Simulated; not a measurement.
# Calculated records

```json
{"subject": "Ta2NOS MXene monolayer in a perpendicular field", "lattice_ang": [[3.1913, -0.0, -0.0], [-1.5956, 2.7637, -0.0], [0.0, 0.0, 23.022]], "atoms": [["S", 0.3333, 0.6667, 0.3909], ["Ta", 0.6667, 0.3333, 0.4614], ["N", 0.0, 0.0, 0.5152], ["Ta", 0.3333, 0.6667, 0.5634], ["O", 0.6667, 0.3333, 0.6091]], "method": "plane-wave DFT, PBE-D3(BJ), built-in PAW (and 1 further level or step)", "program": "unnamed code", "settings_of_one_run": "cutoff 420 eV, 18×18×1 k-mesh, smearing width 0.02585 eV, 1 layers, stack Ta2NOS MXene monolayer", "cost": "4 runs, 2.7 min in all on 2 threads of Intel Xeon Platinum 8559C (Emerald Rapids), shared host (the runs of this entry)", "notes": "The program’s warnings: xc potential rough in thin density. There is no gap over 0.03 eV, with or without the field. The first relaxation ran with spin and lost its moment, and the later runs have none; other magnetic states were not tried. Spin-orbit coupling is left out, which matters for the bands of elements this heavy. The MXene’s terminations sit over the metal atoms of its far layer; the site over carbon or nitrogen, which some compounds prefer, was not run.", "results": {"gap_without_field": "none", "work_function_upper_face": "5.05 eV", "step_between_the_vacuum_levels": "-0.0230 eV", "equivalent_conductor_thickness_atoms_held": "6.48 Å"}}
```

[Logs are printed without paths, hosts, clocks, repeated set-up lines and the standing remarks that a program may print on its own settings, such as how far it seeks lower states.]

[Hosts, paths, dates, database ids (printed as entryN), source tags and the programs' standing remarks are cut or masked in the printed files.]

[Maps of the electrostatic potential energy from the program leave out the sawtooth potential of an applied field or a dipole correction, so their vacuum need not be flat; planar profiles and work functions include it.]
